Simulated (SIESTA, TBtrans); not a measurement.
# 21 atomic layers of ZnS(001), S-terminated, between Fe(100) leads (relaxed at zero bias, lead layers held): electron transport, part 4 of 4

A study of how the conductance of 21 atomic layers of ZnS(001), S-terminated, between Fe(100) leads (relaxed at zero bias, lead layers held) changes with the level of theory. The current runs along the third cell vector; the first and last atoms are layers of the leads.

SIESTA 5.4.2 and TBtrans 5.4.2; PBE, numerical atomic orbitals (DZP), PseudoDojo norm-conserving files converted to PSML; other levels are named step by step (the session's first sound run).

So far, conductance (G₀): step 5 (transmission at zero bias, case PBE, DZP, periodic) 0.00489.

## (7) T(E) at 0 V, case basis SZP

This step: PBE, numerical atomic orbitals (SZP), PseudoDojo norm-conserving files converted to PSML; Hamiltonian of the periodic cell between leads' self-energies (TBtrans 5.4.2).

The input, TBT.fdf:

```
TS.Voltage 0 eV
TBT.HS DEV.TSHS
%block TBT.k
  8 0 0 0.0
  0 8 0 0.0
  0 0 1 0.0
%endblock TBT.k
%block TBT.Contour.line
  from -1.02 eV to 1.02 eV
  delta 0.04 eV
  method mid-rule
%endblock TBT.Contour.line
TBT.T.Bulk true
TBT.DOS.Gf true
TBT.T.Eig 3
TBT.Elecs.Eta 0.0001 eV
%include DEV.fdf
```

The run is started by

```
$ OMP_NUM_THREADS=1 mpirun -n 8 tbtrans TBT.fdf > szp.tbt0.out
```

The log of the run:

```text
[set-up: chosen lines alone; mixer, timer, moment and ruler lines and repeats of a warning are left out throughout]
                           *  WELCOME TO TBtrans  *
reinit: Reading from file TBT.fdf
reinit: System Label: DEV
tbt: Number of transport k-points = 34
tbt: Electronic temperature (reference)             =  300.0000 K
tbt: No applied bias
tbt:           >> Electrodes <<
tbt: >> Left
tbt:   Chemical shift                               =    0.000000 eV
tbt:   Electronic temperature                       =  300.000000 K
[...]
Right principal cell is perfect!
Region (31): [A]-device
  [ 13 -- 43 ]
  [ 1 -- 12 ]
  [ 13 -- 18 ]
  [ 44 -- 55 ]
  [ 37 -- 43 ]
Region (7): [TRI] device region
tbt: [memory] sum of electrode and sparse: 13.299 MB
tbt: Estimated file size of DEV.TBT_UP.nc: 4.487 MB
[...]
Currents (ensure entire Fermi function window):
Left -> Right, V [V] / I [A]:  0.00000     V /  0.00000     A
Left -> Right, V [V] / P [W]:  0.00000     V /  0.00000     W
[...]
tbt: Estimated file size of DEV.TBT_DN.nc: 4.487 MB
[...]
Currents (ensure entire Fermi function window):
Left -> Right, V [V] / I [A]:  0.00000     V /  0.00000     A
Left -> Right, V [V] / P [W]:  0.00000     V /  0.00000     W
```

It took 3 min on 8 MPI ranks of Arm Neoverse V1, shared host; peak memory 0.51 GiB.

This step gave:

```yaml
transmission_of_spin_up: 6.33e-9
transmission_of_spin_down: 2.61e-9
open_channels_spin_up: 4.306
open_channels_spin_down: 1.467
conductance: 7.25e-9 G₀
conductance_per_area: 3504733 S/m²
```

Each spin. Transmission against energy, zero at the Fermi level:

```
energy (eV)      up    down
     -1.000  3.6e-9  2.8e-9
     -0.960  3.7e-9  2.6e-9
     -0.880  3.1e-9  2.2e-9
     -0.840  4.7e-9  2.1e-9
     -0.800  6.1e-9  2.0e-9
     -0.720  6.7e-9  1.7e-9
     -0.680  6.9e-9  1.6e-9
     -0.640  6.9e-9  1.6e-9
     -0.560  6.7e-9  1.3e-9
     -0.520  5.7e-9  1.3e-9
     -0.440  5.1e-9  1.1e-9
     -0.400  4.9e-9  1.3e-9
     -0.360  5.0e-9  1.2e-9
     -0.320  9.9e-8  1.8e-9
     -0.280  5.3e-9  1.4e-8
     -0.240  5.0e-9  1.1e-9
     -0.200  5.5e-9  1.2e-9
     -0.120  8.8e-9  1.6e-9
     -0.080  8.9e-9  4.3e-9
     -0.040  6.9e-9  2.3e-8
      0.000  6.3e-9  2.6e-9
      0.040  6.6e-9  5.9e-9
      0.080  7.0e-9  7.9e-9
      0.120  7.6e-9  7.4e-9
      0.200  9.8e-9  2.7e-9
      0.240  9.8e-9  4.6e-9
      0.280  1.1e-8  2.5e-8
      0.360  1.4e-8  5.6e-8
      0.400  1.6e-8  1.3e-7
      0.440  1.9e-8  1.3e-7
      0.520  2.6e-8  2.8e-8
      0.560  3.1e-8  1.9e-8
      0.640  4.6e-8  8.5e-9
      0.680  5.7e-8  2.2e-8
      0.720  7.3e-8  5.7e-8
      0.800  1.2e-7  2.7e-8
      0.840  1.7e-7  1.4e-8
      0.880  2.3e-7  1.7e-8
      0.960  4.9e-7  4.2e-8
      1.000  7.7e-7  5.8e-8
```

The conductance is 7.2e-9 G0, 1.5e-6 times that of the case PBE, DZP, periodic. That is a thermal mean; T at the Fermi level itself gives 4.5e-9 G0, and T(E) is not smooth near it. Per area that is a resistance of 2.9e5 Ω µm².

## (8) The ladder of levels

This step: transmission of one junction over levels of basis, functional and code, with cost (SIESTA post-processed).

The levels are set side by side. They share one geometry, unless a row names other leads, so they differ by the settings that each row names.

Times from shared hosts. All levels:

```
             level  program  T at E_F, sum over listed spins  conductance (G0)  r.m.s. of T(E) from the first row  core-minutes, all zero-bias steps
PBE, DZP, periodic  TBtrans                         0.009383          0.004888                                  0                               1052
         basis SZP  TBtrans                          8.94e-9           7.25e-9                             0.0353                              378.6
```

1e-10 stands for smaller values and for energies where a level's lead has no channel. Transmission against energy, zero at the Fermi level:

```
energy (eV)  PBE, DZP, periodic  basis SZP
     -1.000              3.8e-5     6.4e-9
     -0.920              5.2e-5     6.5e-9
     -0.800              1.3e-4     8.0e-9
     -0.720              1.6e-4     8.4e-9
     -0.600              2.4e-4     8.4e-9
     -0.520              3.3e-4     7.1e-9
     -0.440              4.9e-4     6.2e-9
     -0.320             0.00102     1.0e-7
     -0.240             0.00195     6.0e-9
     -0.160             0.00322     1.2e-8
     -0.040             0.00748     3.0e-8
      0.000             0.00938     8.9e-9
      0.040              0.0119     1.3e-8
      0.120              0.0302     1.5e-8
      0.160              0.0164     1.1e-8
      0.240              0.0208     1.4e-8
      0.320              0.0182     3.1e-8
      0.400              0.0323     1.5e-7
      0.440              0.0217     1.5e-7
      0.520              0.0236     5.4e-8
      0.600              0.0459     4.5e-8
      0.680              0.0917     7.9e-8
      0.720              0.0760     1.3e-7
      0.800              0.0710     1.5e-7
      0.920              0.0737     3.6e-7
      0.960              0.0892     5.3e-7
      1.000              0.0698     8.3e-7
```

## (9) Summary of results

```yaml
conductance_pbe_dzp_periodic: 0.00489 G₀
conductance_basis_szp: 7.2e-9 G₀
largest_force_component_left_on_a_free_atom_in_the_relaxation_shown_at_its_settings: 0.0818 eV/Å
```

In words: The conductance is 0.00489 G0 by PBE, DZP, periodic and spans 7.2e-9 (basis SZP) to 0.00489 G0 (PBE, DZP, periodic) over the 2 levels of the ladder counted here; side tests aren't counted. So the choice decides the result. In the case PBE, DZP, periodic the junction passes 0.17 % of what the lead's channels allow. Its spin polarisation (up − down)/(up + down) at the Fermi level is 100 %, and it runs from 89 to 100 % within 0.08 eV. Among rungs that give a conductance the cost spans 379 to 1052 core-minutes on shared hosts, where costs within about 30 % count as alike and the number of cycles enters too; no other level comes within 10 % of the conductance by PBE, DZP, periodic. In the case basis SZP T(E), summed over spins, doesn't run one way near the Fermi level; it lies from 8.9e-9 to 3.0e-8 within 0.08 eV. The transverse mesh and the energy step were not refined, so the conductance is not shown to be converged. The barrier is strained to the lead's lattice, with one termination and registry; semilocal functionals give it too small a gap. Of the session's 8 records, 1 is not shown: repeated electrode runs and relaxations, cycles of the same form as earlier ones, some side tests of settings, or summaries that rest on unsound runs.

[Logs are printed without paths, hosts, clocks, repeated set-up lines and the standing remarks that a program may print on its own settings, such as how far it seeks lower states.]

[Hosts, paths, dates, database ids (printed as entryN), source tags and the programs' standing remarks are cut or masked in the printed files.]

[The hand estimate by Mott's formula is printed only where it lies within 25 % of the full integral.]
